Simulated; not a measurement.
# Te2Pd monolayer (2H): optical mode 4 A2'' against strain, fitted and tested on a withheld row

System: Te2Pd monolayer (2H), 1 Pd and 2 Te in the cell.

Method: DFT LDA, scalar-relativistic, plane waves, PAW; PAW set soft_1. Settings shared by all rows: cutoff 420 eV. The width is clamped, so the contraction across the strain that a free sheet shows is left out. These are harmonic frequencies at zero temperature: anharmonic shifts, linewidths and thermal expansion are left out. Spin-orbit coupling is left out, which can matter for the heavy elements here. The starting cell was built on a prototype and not taken from a measurement. The PAW files were made for PBE; the program adapts parts of them to the functional of the run, but their partial waves stay those of PBE, an approximation that was not tested in this session. Only the zone centre was solved, so an instability at another wavevector cannot show here.

Optical modes are counted from below at rest and tracked from member to member by their patterns, and modes that stay within 0.3 cm⁻¹ of each other stand once; the cell is clamped and the atoms are relaxed; all runs use 15×15×1 k points and Methfessel-Paxton smearing of 0.2 eV.

Computed values, one withheld:

```
strain (%)  optical mode 4 A2'' (cm⁻¹)
        -3                      157.01
        -2                      157.42
        -1                      157.63
         0                           ?
         1                      156.34
         2                      154.84
         3                      152.72
         4                      150.24
         5                      147.94
```

Choose a law, fit it, and give the withheld optical mode 4 A2'' (strain = 0 %).

**Law.** A mode that keeps its pattern shifts smoothly with strain, linearly at first; a cubic holds the slope and its change. In symbols, ω = c0 + c1 x + c2 x² + c3 x³, x in %, with optical mode 4 A2'' in cm⁻¹.

**Fit.** Least squares on 8 rows gives c0 = 157.197, c1 = -0.74772, c2 = -0.26128 and c3 = 0.0070038.

```
strain (%)  computed      fit  computed − fit
        -3    157.01  156.900           0.110
        -2    157.42  157.591          -0.171
        -1    157.63  157.676          -0.046
         1    156.34  156.195           0.145
         2    154.84  154.712           0.128
         3    152.72  152.791          -0.071
         4    150.24  150.474          -0.234
         5    147.94  147.802           0.138
```

At zero strain the mode shifts by -0.748 cm⁻¹, or -0.476 %, for each percent of strain.

**Prediction.** At strain = 0 % the law predicts 157.197 cm⁻¹. The computed value is 157.29 cm⁻¹, 0.093 above the prediction (0.1 % of it). The row lies between fitted rows, so this is an interpolation. The miss is smaller than the rms residual of the fit, 0.141.

Measured cost of this study's runs, whether or not they are used above (LDA, Te2Pd, 3 atoms, cutoff 420 eV), all on 4 threads of Arm Neoverse V1, shared host:

| run | k-mesh | runs | wall time |
| --- | --- | --- | --- |
| cell relaxation | 6×6×1 | 1 | 25 s |
| cell relaxation | 15×15×1 | 2 | 50 to 68 s each |
| DFPT phonons | 15×15×1 | 9 | 3.4 to 5.4 min each |
| relaxation of atoms | 15×15×1 | 8 | 1.8 to 2.2 min each |

[Logs are printed without paths, hosts, clocks, repeated set-up lines and the standing remarks that a program may print on its own settings, such as how far it seeks lower states.]

[Hosts, paths, dates, database ids (printed as entryN), source tags and the programs' standing remarks are cut or masked in the printed files.]
